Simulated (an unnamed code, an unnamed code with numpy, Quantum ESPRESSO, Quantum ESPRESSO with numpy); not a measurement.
# Quantum ESPRESSO and the unnamed code on the carriers of GeBr2 (invented, CdI2 type)

Wanted: the same band-edge quantities of GeBr2 (invented, CdI2 type) from two programs at one cell.

Main program and level: Quantum ESPRESSO 7.5 and the unnamed code; DFT LDA, scalar-relativistic, plane waves, PseudoDojo norm-conserving pseudopotentials.

Report form: the programs' logs are mostly left out.

### 1. Set-up

It takes space group P-3m1 (No. 164, trigonal). Conventional cell: a = 3.916 Å, b = 3.916 Å, c = 6.113 Å, α = 90.00°, β = 90.00°, γ = 120.00°. Nearest to Ge lie 6 Br at 2.77 Å. Br has 3 Ge at 2.77 Å nearest. Farther neighbours and most contacts between anions are not listed.

### 2. Ground state, Quantum ESPRESSO

The self-consistent density of the unstrained cell, on which its band runs build.

scf.in

```
&CONTROL
  calculation = 'scf'
  prefix      = 'x'
  outdir      = './tmp'
  pseudo_dir  = './pseudo'
  tprnfor     = .true.
  tstress     = .true.
/
&SYSTEM
  ibrav       = 0
  nat         = 3
  ntyp        = 2
  ecutwfc     = 78.0
  occupations = 'fixed'
  nbnd        = 16
/
&ELECTRONS
  conv_thr         = 1.0d-12
  mixing_beta      = 0.7
  electron_maxstep = 100
/
ATOMIC_SPECIES
 Ge     72.6300  Ge.upf
 Br     79.9040  Br.upf
CELL_PARAMETERS angstrom
     3.915731588    0.000000000    0.000000000
    -1.957865794    3.391123029    0.000000000
     0.000000000    0.000000000    6.112872137
ATOMIC_POSITIONS crystal
 Ge     0.000000000   0.000000000   0.000000000
 Br     0.333333333   0.666666667   0.261460147
 Br     0.666666667   0.333333333   0.738539853
K_POINTS automatic
 9 9 4 0 0 0
```

Run with:

```sh
$ OMP_NUM_THREADS=1 mpirun -n 4 pw.x -nk 4 -in scf.in > scf.out
```

On 4 MPI ranks of Arm Neoverse V2, shared host.

This step gave:

```
free energy                  : -3288.7718 eV
energy per atom              : -1096.2573 eV
volume per atom              : 27.06 Å³
pressure                     : 0.03567 GPa
gap on the ground-state mesh : 1.853 eV
```

At this level the gap is 1.85 eV on the k-mesh of the self-consistent run, which can miss the band edges.

### 3. Bands over the whole zone, Quantum ESPRESSO

Transport needs the bands over the whole zone. They are solved at fixed density on 18×18×8 points, with empty bands.

nscf.in, as its differences from scf.in of step 2:

```diff
@@ -1,3 +1,4 @@
 &CONTROL
-  calculation = 'scf'
+  verbosity = 'high'
+  calculation = 'nscf'
   prefix      = 'x'
@@ -5,6 +6,5 @@
   pseudo_dir  = './pseudo'
-  tprnfor     = .true.
-  tstress     = .true.
 /
 &SYSTEM
+  nbnd = 23
   ibrav       = 0
@@ -14,5 +14,6 @@
   occupations = 'fixed'
-  nbnd        = 16
 /
 &ELECTRONS
+  diago_full_acc = .true.
+  diago_thr_init = 1.0d-9
   conv_thr         = 1.0d-12
@@ -33,2 +34,2 @@
 K_POINTS automatic
- 9 9 4 0 0 0
+ 18 18 8 0 0 0
```

Run with:

```sh
$ OMP_NUM_THREADS=1 mpirun -n 4 pw.x -nk 4 -in nscf.in > nscf.out
```

Hardware: 4 MPI ranks.

This step gave:

| Quantity | Value |
| --- | --- |
| gap on the band mesh | 1.853 eV |

### 4. Effective masses, Quantum ESPRESSO

Central differences along 13 directions give the curvature at each extremum. Two step lengths are used, which the caption names.

bands.in, as its differences from nscf.in of step 3:

```diff
@@ -2,3 +2,3 @@
   verbosity = 'high'
-  calculation = 'nscf'
+  calculation = 'bands'
   prefix      = 'x'
@@ -33,3 +33,12 @@
  Br     0.666666667   0.333333333   0.738539853
-K_POINTS automatic
- 18 18 8 0 0 0
+K_POINTS crystal
+ 265
+   0.000000000  0.000000000 -0.500000000 1
+   0.024928322 -0.012464161 -0.500000000 1
+   0.000000000  0.021588560 -0.500000000 1
+   0.000000000  0.000000000 -0.461084247 1
+   0.017626985  0.006451924 -0.500000000 1
+   0.017626985 -0.024078910 -0.500000000 1
+   0.017626985 -0.008813493 -0.472482407 1
+   0.017626985 -0.008813493 -0.527517593 1
+      [... 257 more points cut here ...]
```

Run with:

```sh
$ OMP_NUM_THREADS=1 mpirun -n 4 pw.x -nk 4 -in bands.in > bands.out
```

This step gave:

```
gap                             : 1.853 eV
least direct gap at the extrema : 1.853 eV
```

Principal masses from central differences at 0.008 and 0.03 1/Å; none where several bands meet, where no mass tensor could be fitted or where the gap at the point is too small for a parabola; 0.04 and 0.08 1/Å away from Γ, extrapolated to zero step, since the plane-wave count jumps with k. Band extrema:

```csv
band,point,k1,k2,k3,valleys in the zone,degeneracy,E - E_VBM (eV),direct gap there (eV),m1 (m_e),m2 (m_e),m3 (m_e),DOS mass of one valley (m_e),conductivity mass (m_e),non-parabolicity (1/eV)
conduction,A,0,0,-0.5,1,1,1.853,1.853,0.234,0.234,0.957,0.374,0.312,-
conduction,"(0,0.21,-0.16)",0,0.2133,-0.1554,6,1,2.453,2.505,0.228,0.487,1.16,0.504,0.41,-
conduction,M,0,0.5,0,3,1,2.701,3.356,0.225,0.577,52.9,1.9,0.484,-
valence,A,0,0,-0.5,1,1,0,1.853,0.481,3.97,3.98,1.96,1.16,-
valence,H,0.3333,0.3333,-0.5,2,1,-0.0516,3.383,0.535,0.799,0.799,0.699,0.686,-
```

Cartesian directions of the cell. Directional masses, by row:

```csv
band,point,branch from the edge,offset from the edge (eV),m along 100 (m_e),m along 010 (m_e),m along 001 (m_e),m along 110 (m_e),m along 101 (m_e),m along 011 (m_e),m along 111 (m_e)
conduction,A,1,0,0.234,0.234,0.957,0.234,0.376,0.376,0.312
conduction,"(0,0.21,-0.16)",1,0,0.228,0.914,0.548,0.364,0.322,1.01,0.471
conduction,M,1,0,0.225,7.33,0.619,0.437,0.33,2.26,0.563
valence,A,1,0,3.96,3.97,0.48,3.96,0.858,0.859,1.16
valence,H,1,0,0.799,0.799,0.534,0.799,0.641,0.641,0.686
```

The refined gap is 1.853 eV, within a few meV of the value on the ground-state mesh.

### 5. Transport from the interpolated bands, Quantum ESPRESSO

Boltzmann transport with one relaxation time: doping only moves the chemical potential, and τ drops out of the Seebeck and Hall coefficients.

This step: DFT LDA, scalar-relativistic, plane waves, PseudoDojo norm-conserving pseudopotentials (Quantum ESPRESSO with numpy post-processing).

Numbers from this step:

```yaml
hole_density_of_states_mass_at_300_k: 2.55 m_e, all valleys
electron_density_of_states_mass_at_300_k: 0.392 m_e, all valleys; rough where light
gap_used: 1.853 eV
```

Mean of the diagonal. Seebeck coefficient against n-type doping:

```csv
n-type doping (cm^-3),300 K (μV/K),600 K (μV/K),900 K (μV/K)
1.0e17,-570,-666,-728
1.0e18,-373,-468,-530
3.0e18,-281,-375,-436
1.0e19,-186,-275,-334
3.0e19,-114,-189,-245
1.0e20,-58.3,-111,-159
3.0e20,-30.7,-63.4,-104
1.0e21,-32,-68.3,-98.4
```

Mean of the diagonal. Table of Seebeck coefficient by p-type doping:

```csv
p-type doping (cm^-3),300 K (μV/K),600 K (μV/K),900 K (μV/K)
1.0e17,880,969,1010
1.0e18,682,771,813
3.0e18,587,676,718
1.0e19,484,572,615
3.0e19,391,478,520
1.0e20,291,375,416
3.0e20,204,282,323
1.0e21,117,185,221
```

Settings: bands on 18×18×8 points, 1515 star functions (5 a point), sums on 90×90×50; no shift of the gap.

The thermal density-of-states mass of electrons, 0.39 mₑ, agrees with 0.37 mₑ from the curvature and the valley count.

### 6. Deformation potentials, Quantum ESPRESSO

Levels of different cells share no zero. Differences between bands need none; single edges are taken against the potential at the nuclei and a deep semicore band.

This step gave:

```yaml
modulus_for_uniform_scaling_voigt: 23.4 GPa
conduction_volume_potential: -1.678 eV, from the deepest semicore band
valence_volume_potential: -4.215 eV, from the deepest semicore band
longitudinal_constants: 51.2, 51.2, 27 GPa, along x, y and z of the run's Cartesian frame, ions relaxed
effective_acoustic_potentials: 2.43, 4.08 eV, electrons and holes, as the scattering model takes them: the volume part, with a shear part where a uniaxial potential or b and d were obtained; below cubic symmetry the r.m.s. over the strain directions that were run, each counted once
bulk_modulus: 21 GPa
volume_deformation_potential_of_the_gap: 2.538 eV, dE_gap/dlnV
pressure_coefficient_of_the_gap: -147.3 meV/GPa
```

Central differences at +-0.01; hydro per unit volume strain; mean over a degenerate set; potential at the nuclei: smooth potential under a Gaussian of 0.2 Å, mean over atoms; neither reference gives absolute potentials. Deformation, by row:

```csv
strain,band,point,kx (Å⁻¹),ky (Å⁻¹),kz (Å⁻¹),"dE/d(strain), from the electrostatic potential at the nuclei (eV)",the same from the deepest semicore band (eV),lowest branch less the mean (eV),highest branch less the mean (eV)
hydro,conduction,A,0,0,-0.514,-2.805,-1.678,-,-
hydro,conduction,"(0,0.21,-0.16)",-0.342,0.198,0.16,-1.837,-0.709,-,-
hydro,valence,A,0,0,-0.514,-5.343,-4.215,-,-
xx,conduction,A,0,0,-0.514,-4.503,-3.206,-,-
xx,conduction,"(0,0.21,-0.16)",-0.342,0.198,0.16,-1.232,0.064,-,-
xx,conduction,"(0,0.21,-0.16)",0,-0.395,0.16,-5.641,-4.345,-,-
xx,valence,A,0,0,-0.514,-6.361,-5.064,-,-
zz,conduction,A,0,0,-0.514,0.533,1.223,-,-
zz,conduction,"(0,0.21,-0.16)",-0.342,0.198,0.16,-0.067,0.624,-,-
zz,valence,A,0,0,-0.514,-3.463,-2.772,-,-
```

One per cent more volume, by uniform scaling, moves the gap of 1.85 eV by +25 meV.

### 7. Zone-centre phonons and dielectric response, Quantum ESPRESSO

The response to fields and displacements at Γ gives ε∞, the Born charges and the optical modes.

This step: DFT LDA, scalar-relativistic, plane waves, PseudoDojo norm-conserving pseudopotentials (Quantum ESPRESSO 7.5).

ph.in

```
phonons
&INPUTPH
  prefix = 'x'
  outdir = './tmp'
  fildyn = 'g.dyn'
  tr2_ph = 1.0d-16
  epsil  = .true.
/
0.000000000 0.000000000 0.000000000
```

scf.in is that of step 2.

Run with:

```sh
$ OMP_NUM_THREADS=1 mpirun -n 4 ph.x -nk 4 -in ph.in > ph.out
```

Hardware: 4 MPI ranks.

ε∞:

```
7.29 0.00 0.00
0.00 7.29 0.00
0.00 0.00 5.11
```

Born charge (rows field, columns displacement), before the sum rule (e), principal values of the symmetric part by kind of site:

```csv
atom,atoms with these values,low,middle,high,mean
Ge1,1,1.70,4.35,4.35,3.47
Br2,2,-2.18,-2.18,-0.85,-1.73
```

In full for Ge1:

```
4.35 0.00 0.00
0.00 4.35 0.00
0.00 0.00 1.70
```

Normalised displacements of the dynamical-matrix file; no sum rule. Modes at Γ, with each element's share of the kinetic energy:

```csv
mode,frequency (cm⁻¹),symmetry,Ge %,Br %
1,2.6,A_2u L_2' I,31,69
2,5.0,E_u L_3' I,31,69
3,5.0,E_u L_3' I,31,69
4,79.0,E_u L_3' I,69,31
5,79.0,E_u L_3' I,69,31
6,111.5,E_g L_3 R,0,100
7,111.5,E_g L_3 R,0,100
8,138.6,A_1g L_1 R,0,100
9,201.1,A_2u L_2' I,69,31
```

Displacements in mode 5 (79.0 cm⁻¹), the largest set to 1:
```
Ge1  0.00 -1.00  0.00
Br2  0.00  0.45  0.00
Br3  0.00  0.45  0.00
```

Displacements in mode 7 (111.5 cm⁻¹), the largest set to 1:
```
Ge1  0.00  0.00  0.00
Br2  0.00  1.00  0.00
Br3  0.00 -1.00  0.00
```

The principal values of the ε∞ are 5.11, 7.29 and 7.29. Mean Born charge (rows field, columns displacement), before the sum rule: Ge1 3.47, Br2 -1.73 e.

### 8. Modes, infrared intensities and the static constant, Quantum ESPRESSO

The dynamical matrix is diagonalised with the sum rule, and the modes' dipoles give the ionic part of the static constant.

dynmat.in

```
&INPUT
  fildyn = 'g.dyn'
  asr    = 'simple'
  fileig = 'dynmat.eig'
  lperm  = .true.
/
```

Run with:

```sh
$ dynmat.x -in dynmat.in > dynmat.out
```

Unit eigenvectors of the mass-weighted matrix after the sum rule; no LO-TO term. The modes at Γ (shares of kinetic energy by element, %):

```csv
mode,frequency (cm⁻¹),symmetry,Ge %,Br %
1,0.0,A_2u L_2' I,31,69
2,0.0,E_u L_3' I,31,69
3,0.0,E_u L_3' I,31,69
4,78.8,E_u L_3' I,69,31
5,78.8,E_u L_3' I,69,31
6,111.5,E_g L_3 R,0,100
7,111.5,E_g L_3 R,0,100
8,138.6,A_1g L_1 R,0,100
9,201.1,A_2u L_2' I,69,31
```

Each mode apart, no LO-TO term. Infrared lines, with heights relative to the strongest:

```csv
position (cm⁻¹),lines merged,label,"IR intensity, relative"
79,2,E_u L_3' I,100
111,2,E_g L_3 R,0.0
139,1,A_1g L_1 R,0.0
201,1,A_2u L_2' I,7.6
```

ε₀ (ions relaxed, fixed cell):

```
44.36  0.00  0.00
 0.00 44.36  0.00
 0.00  0.00  5.98
```

The highest mode in this list at Γ, 201.1 cm⁻¹, has its largest share on Ge (69 % of the kinetic energy). The infrared spectrum is led by the line at 79 cm⁻¹ (E_u L_3' I), followed by 201 (A_2u L_2' I).

### 9. Bands over the whole zone, the unnamed code

This step: DFT LDA, scalar-relativistic, plane waves, PseudoDojo norm-conserving pseudopotentials (unnamed code).

input.yaml

```yaml
crystal:
  lattice:
    - [3.9157315876, 0.0, 0.0]
    - [-1.9578657938, 3.3911230293, 0.0]
    - [0.0, 0.0, 6.112872137]
  atoms:
    - { symbol: Ge, position: [0.0, 0.0, 0.0] }
    - { symbol: Br, position: [0.3333333333, 0.6666666667, 0.261460147] }
    - { symbol: Br, position: [0.6666666667, 0.3333333333, 0.738539853] }
kpoints:
  mp_grid: { grid: [9, 9, 4] }
  band_path:
    path:
      - [[0.0, 0.0, 0.0], [0.5, 0.0, 0.0], [0.33333333, 0.33333333, 0.0], [0.0, 0.0, 0.0], [0.0, 0.0, 0.5], [0.5, 0.0, 0.5], [0.33333333, 0.33333333, 0.5], [0.0, 0.0, 0.5]]
      - [[0.5, 0.0, 0.5], [0.5, 0.0, 0.0]]
      - [[0.33333333, 0.33333333, 0.5], [0.33333333, 0.33333333, 0.0]]
    npoints: 8
hamiltonian:
  xc: lda
  pseudopotentials: { kind: nc, accuracy: standard }
scf:
  occupations: { method: gaussian, width: 0.01 }
  n_extra_bands: 9
output:
  eigenvalues: true
  boltztrap: { nscf_kmesh: [18, 18, 8] }
basis:
  ecutwfc: 1061.24
checkpoint:
  read: start.run
  write: ck
  compress: false
  write_wavefunctions: false
  write_every: 100000
```

Run with:

```sh
$ dft run input.yaml --threads 4 --pin off --max-ram 9216MiB --backend cpu --events-out ev --progress --plain --runs-dir out
```

Wall time 15 s (4 threads); peak memory 1.1 GiB.

Numbers from this step:

- free energy: -3288.7678 eV
- energy per atom: -1096.2559 eV
- direct gap on the ground-state mesh: 1.853 eV

The electronic bands at the labelled points (eV, zero at the Fermi level of the run; v1 is the highest filled band, c1 the lowest empty one):

```csv
point,v4,v3,v2,v1,c1,c2,c3,c4
Γ,-2.65,-2.65,-2.37,-2.34,1.27,2.46,2.46,6.42
halfway,-3.58,-2.48,-2.42,-1.18,1.71,2.79,2.88,5.43
M,-4.05,-3.40,-2.54,-1.58,1.77,2.88,4.01,4.35
halfway,-4.38,-3.37,-3.21,-1.59,2.69,3.13,3.95,5.02
K,-4.46,-3.57,-3.57,-1.75,3.52,3.52,3.89,6.22
halfway,-3.21,-3.19,-2.46,-1.18,2.33,2.63,3.02,5.89
Γ,-2.65,-2.65,-2.37,-2.34,1.27,2.46,2.46,6.42
halfway,-2.76,-2.54,-2.54,-1.38,1.12,2.35,2.35,6.50
A,-2.79,-2.49,-2.49,-0.93,0.93,2.25,2.25,6.31
halfway,-3.38,-3.27,-2.71,-1.43,2.15,2.95,3.21,5.68
L,-3.69,-3.06,-2.94,-1.99,2.22,2.88,3.38,5.19
halfway,-4.28,-2.72,-2.63,-1.42,2.40,2.80,3.18,5.98
H,-4.89,-2.55,-2.55,-0.98,2.40,2.40,3.43,7.00
halfway,-3.67,-2.98,-2.86,-1.18,2.20,3.03,3.26,5.86
A,-2.79,-2.49,-2.49,-0.93,0.93,2.25,2.25,6.31
jump to L,-3.69,-3.06,-2.94,-1.99,2.22,2.88,3.38,5.19
halfway,-3.94,-2.95,-2.73,-1.97,2.07,3.13,3.35,4.77
M,-4.05,-3.40,-2.54,-1.58,1.77,2.88,4.01,4.35
jump to H,-4.89,-2.55,-2.55,-0.98,2.40,2.40,3.43,7.00
halfway,-4.70,-3.02,-3.02,-1.36,2.95,2.95,3.67,6.51
K,-4.46,-3.57,-3.57,-1.75,3.52,3.52,3.89,6.22
```

The path shows a direct gap of 1.85 eV (valence top at A, conduction bottom at A).

### 10. Effective masses, the unnamed code

input.yaml, the sections that differ from step 9:

```yaml
kpoints:
  mp_grid: { grid: [9, 9, 4] }
output:
  eigenvalues: true
  eigenstates:
    kpoints:
      - [0.0, 0.0, -0.5]
      - [0.004985664, -0.002492832, -0.5]
      - [0.0, 0.004317712, -0.5]
      - [0.0, 0.0, -0.492216849]
      - [0.003525397, 0.001290385, -0.5]
      - [0.003525397, -0.004815782, -0.5]
      - [0.003525397, -0.001762699, -0.494496481]
      - [0.003525397, -0.001762699, -0.505503519]
      [... 257 more points cut here ...]
# crystal, hamiltonian, scf, basis, checkpoint: as in step 9
```

Run time: 14 s. Hardware: 4 threads; peak memory 1.1 GiB.

Principal masses from central differences at 0.008 and 0.03 1/Å; none where several bands meet, where no mass tensor could be fitted or where the gap at the point is too small for a parabola. Band extrema:

```csv
band,point,k1,k2,k3,valleys in the zone,degeneracy,E - E_VBM (eV),direct gap there (eV),m1 (m_e),m2 (m_e),m3 (m_e),DOS mass of one valley (m_e),conductivity mass (m_e),non-parabolicity (1/eV)
conduction,A,0,0,-0.5,1,1,1.853,1.853,0.234,0.234,0.959,0.374,0.312,-
conduction,"(0,0.21,-0.16)",0,0.2133,-0.1554,6,1,2.453,2.505,0.227,0.487,1.18,0.507,0.411,-
conduction,M,0,-0.5,0,3,1,2.701,3.356,0.225,0.578,56.9,1.95,0.485,-
valence,A,0,0,-0.5,1,1,0,1.853,0.484,3.98,3.98,1.97,1.17,-
valence,H,0.3333,0.3333,-0.5,2,1,-0.0516,3.383,0.537,0.802,0.802,0.702,0.689,-
```

Cartesian directions of the cell. Directional masses, by row:

```csv
band,point,branch from the edge,offset from the edge (eV),m along 100 (m_e),m along 010 (m_e),m along 001 (m_e),m along 110 (m_e),m along 101 (m_e),m along 011 (m_e),m along 111 (m_e)
conduction,A,1,0,0.234,0.234,0.962,0.234,0.375,0.376,0.312
conduction,"(0,0.21,-0.16)",1,0,0.228,0.932,0.548,0.364,0.322,1.03,0.471
conduction,M,1,0,0.225,7.4,0.621,0.437,0.33,2.28,0.564
valence,A,1,0,3.89,3.89,0.48,3.89,0.866,0.871,1.17
valence,H,1,0,0.8,0.8,0.534,0.8,0.644,0.646,0.688
```

The refined gap is 1.853 eV, within a few meV of the value on the ground-state mesh.

### 11. Transport from the interpolated bands, the unnamed code

This step: DFT LDA, scalar-relativistic, plane waves, PseudoDojo norm-conserving pseudopotentials (unnamed code with numpy post-processing).

(Continued in part 2 of 2.)

[Launcher and loader lines and one remark on files are left out of these logs.]

[Logs are printed without paths, hosts, clocks, repeated set-up lines and the standing remarks that a program may print on its own settings, such as how far it seeks lower states.]

[Hosts, paths, dates, database ids (printed as entryN), source tags and the programs' standing remarks are cut or masked in the printed files.]
